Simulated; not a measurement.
# Slater and Racah relations for the screened Ni d interactions in a cubic KNiF₃ model cell

## What is wanted

Many-body and multiplet programs usually take the Coulomb interaction of a d shell as three Slater integrals. Constrained RPA (cRPA) gives a table of matrix elements instead. Reducing that table to three numbers is safe only if the Ni shell in KNiF₃ still behaves like that of a spherical atom. This memo fixes the three numbers from three elements and tests them on four others.

The cell is the ideal cubic perovskite, relaxed without spin polarisation. Real KNiF₃ is a magnetic insulator, so the cell is a model of it. The interactions belong to a description that keeps both Ni d and F p orbitals. A d-only model needs smaller values, because the p electrons then have to act through the screening.

## The model

Two assumptions make the atom spherical: all five orbitals share one radial function R(r), and the interaction is unchanged when both electrons are rotated together about the nucleus. The bare interaction satisfies the second exactly. The screened one has only cubic symmetry in the crystal, so for it this is an approximation.

With s the smaller and g the larger of r and r′, and γ the angle between the two directions,

1/r₁₂ = Σₖ (sᵏ/gᵏ⁺¹) Pₖ(cos γ)

Fᵏ = (e²/4πε₀) ∬ R²(r) R²(r′) (sᵏ/gᵏ⁺¹) r² r′² dr dr′

A screened interaction with the same rotational symmetry only replaces sᵏ/gᵏ⁺¹ by another radial function. Products of two d functions contain only k = 0, 2 and 4, so F⁰, F² and F⁴ suffice.

Let ⟨…⟩ be the average over the unit sphere, and normalise the angular functions to ⟨d²⟩ = 1:

d(xy) = √15 xy, d(x²−y²) = (√15/2)(x²−y²), d(z²) = (√5/2)(3z²−1)

By the addition theorem, the exchange element of two different orbitals is

J = w₂F²/5 + w₄F⁴/9

where wₖ is the mean square of the k-th harmonic part of their product.

**A relation for all orbitals.** A real d function is a quadratic form with a symmetric, traceless matrix Q. Its self-interaction is of fourth degree in Q and invariant under rotation. The only such invariant is (tr Q²)², which normalisation fixes, so U(m,m) is the same for every real d orbital. Applying this to cos θ·m + sin θ·m′ for all θ gives

2U(m,m′) + 4J(m,m′) = 2U(m,m), hence U(m,m′) = U(m,m) − 2J(m,m′)

The same argument applied to ⟨d⁴⟩ = 225⟨x⁴y⁴⟩ = 225/105 = 15/7 gives ⟨d(m)²d(m′)²⟩ = 5/7 for every pair. Therefore w₂ + w₄ = 5/7.

**The weights.** The averages needed are ⟨x²y²⟩ = 1/15 and ⟨x²y²z²⟩ = 1/105.

- For x²−y² with xy, the product is proportional to x³y − xy³, which is a pure k = 4 harmonic: w₂ = 0, w₄ = 5/7.
- For xy with xz, the k = 2 part lies along yz: w₂ = (15√15/105)² = 15/49, w₄ = 20/49.
- For z² with xy, the k = 2 part lies along xy: w₂ = [(15√5/2)(3/105 − 1/15)]² = 20/49, w₄ = 15/49.
- For xy with itself: w₀ = 1, w₂ = 20/49, w₄ = 15/7 − 1 − 20/49 = 36/49.

Racah's combinations are

A = F⁰ − F⁴/9, B = F²/49 − 5F⁴/441, C = 35F⁴/441

and the elements become

J(x²−y²,xy) = C

J(xy,xz) = 3B + C

J(z²,xy) = J(z²,x²−y²) = 4B + C

U(m,m) = A + 4B + 3C

The first equality in the third line follows from a 45° turn about z, which a cubic crystal does not possess.

**What cubic symmetry already fixes.** Exchanging the y and z axes turns xz into xy and mixes the two e_g functions with squared weights 1/4 and 3/4. The cross term vanishes under x ↔ y, so

J(z²,xz) = ¼J(z²,xy) + ¾J(x²−y²,xy) = B + C

J(x²−y²,xz) = ¾J(z²,xy) + ¼J(x²−y²,xy) = 3B + C

These hold in any cubic crystal and cannot test sphericity. The elements within t₂g and within e_g can.

## The working

| quantity | symbol | value | unit | origin |
| --- | --- | --- | --- | --- |
| exchange element between x²−y² and xy | J(x^2-y^2,xy) | 0.516 | eV | computed [1] |
| exchange element between z² and xy | J(z^2,xy) | 0.963 | eV | computed [1] |
| direct element within one t₂g orbital | U(xy,xy) | 11.03 | eV | computed [1] |
| bare direct element within a t₂g orbital, a measure of its compactness | V(xy,xy) | 26.05 | eV | computed [1] |
| the same within an e_g orbital | V(z^2,z^2) | 27.56 | eV | computed [1] |

[1] Computed: unnamed code, constrained RPA on LDA, plane waves, PAW.

The two exchange elements give C and B, and the direct element then gives A:

C = J(x²−y²,xy) = 0.516 eV

B = [J(z²,xy) − J(x²−y²,xy)]/4 = (0.963 − 0.516)/4 = 0.112 eV

A = U(xy,xy) − 4B − 3C = 11.03 − 4 × 0.112 − 3 × 0.516 = 9.034 eV

Inverting Racah's definitions gives the Slater integrals:

F⁴ = 441C/35 = 441 × 0.516/35 = 6.50 eV

F² = 49B + 7C = 49 × 0.112 + 7 × 0.516 = 9.10 eV

F⁰ = A + F⁴/9 = 9.034 + 6.50/9 = 9.76 eV

F⁴/F² = 6.50/9.10 = 0.714

The predictions for the test elements are

J(xy,xz) = 3B + C = 3 × 0.112 + 0.516 = 0.852 eV

J(z²,x²−y²) = 4B + C = 4 × 0.112 + 0.516 = 0.964 eV

U(xy,xz) = U(xy,xy) − 2J(xy,xz) = 11.03 − 2 × 0.852 = 9.326 eV

U(z²,z²) = A + 4B + 3C = 9.034 + 4 × 0.112 + 3 × 0.516 = 11.03 eV

The last line returns the t₂g input: its content is the claim that both kinds of orbital have the same U.

Over the ten orbital pairs the mean exchange is (5/2)B + C. The Slater-averaged Hund coupling is 7/5 of this:

J_S = (F² + F⁴)/14 = (9.10 + 6.50)/14 = 1.11 eV

| quantity | estimate | reference | unit | estimate less reference |
| --- | --- | --- | --- | --- |
| exchange between t₂g orbitals | 0.852 | 0.810 (a) | eV | +0.042 (+5.2 %) |
| exchange between e_g orbitals | 0.964 | 0.990 (a) | eV | −0.026 (−2.6 %) |
| direct element between t₂g orbitals | 9.326 | 9.431 (a) | eV | −0.10 (−1.1 %) |
| direct element within an e_g orbital | 11.03 | 11.71 (a) | eV | −0.68 (−5.8 %) |

(a) Full calculation, as in [1].

## The answer and its doubt

The shell obeys the spherical relations to about 5 % in exchange, but it does not have one common U. The references are further elements of the same cRPA calculation, so the comparison tests the spherical form and not cRPA itself.

The 0.68 eV miss in the e_g direct element comes from the orbitals. Their bare elements already differ: the e_g one is about 6 % larger. The bare interaction is rotationally invariant, so it can produce that only if the orbitals are not pure d functions with one shared radial function. Screening removes about 16 eV from the e_g element and about 15 eV from the t₂g element, so it narrows the gap in electronvolts but leaves its relative size almost unchanged. One might expect e_g orbitals, which point at the anions, to be the more spread out. Here they are the more compact, perhaps because the F p orbitals of the model take up their tails.

The same difference accounts for the signs of the exchange errors. Write the radial functions as R̄ + δ for e_g and R̄ − δ for t₂g. The mixed elements that fixed B and C contain the product R̄² − δ², so to first order they describe an intermediate orbital. They should overestimate exchange within t₂g and underestimate it within e_g, as found. Coulomb integrals scale as the inverse of orbital size, so half the bare difference suggests about 3 % each way. That covers the e_g miss and roughly half of the t₂g miss; this simple estimate leaves the rest open.

The miss in U(xy,xz) is mostly the exchange error counted twice. With the computed elements, U(xy,xy) − U(xy,xz) and 2J(xy,xz) are both about 1.6 eV, so this relation holds well inside t₂g.

For the averaged parameters the consequences are uneven:

- **J_S** is robust. Replacing the predicted t₂g and e_g exchanges by the computed ones lowers it by only about 0.01 eV.
- **F⁰** is too low by about 0.3 eV. It stands for the mean direct element over all ordered orbital pairs, each orbital with itself included. It was anchored on t₂g, and the full cRPA table gives a mean higher by that amount.
- **F⁴/F²** lies above the value of about 0.6 that the bare elements of the same calculation give: screening weakens the quadrupole term F² more than F⁴.

## What would do better

A least-squares fit to the complete interaction table would remove the bias towards t₂g. Bare exchange elements for the same orbitals would separate the effect of their shape from that of screening. Repeating the cRPA calculation from a spin-polarised, insulating parent state would test the largest assumption outside the spherical model.

## Use in a calculation

Ni²⁺ has its two holes in e_g, where the common U fails. A program that accepts the full table should be given it. For the e_g orbitals of a model that keeps all Ni d and F p orbitals, the computed elements, U = 11.71 eV and J = 0.990 eV, should replace the spherical ones.

For two holes in different e_g orbitals, the triplet lies at U′ − J and the singlet at U′ + J, where U′ is the direct element between the orbitals. The spherical form therefore misses their separation by 2 × 0.026 eV, about 0.05 eV before hybridisation. That is acceptable when assigning d–d absorption bands to within 0.1 eV. An error of 0.68 eV in U is too large for placing charge-transfer levels to a few tenths of an electronvolt.

Measured cost of this study's runs, whether or not they are used above (LDA, KNiF3, 5 atoms, k-mesh 6×6×6, cutoff 420 eV), all on 4 threads of Intel Xeon Platinum 8259CL at 2.50GHz (Skylake/Cascade Lake), shared host:

| run | screening k-mesh | wall time |
| --- | --- | --- |
| cell relaxation | – | 17 s |
| SCF and constrained RPA | 4×4×4 | 4 min |
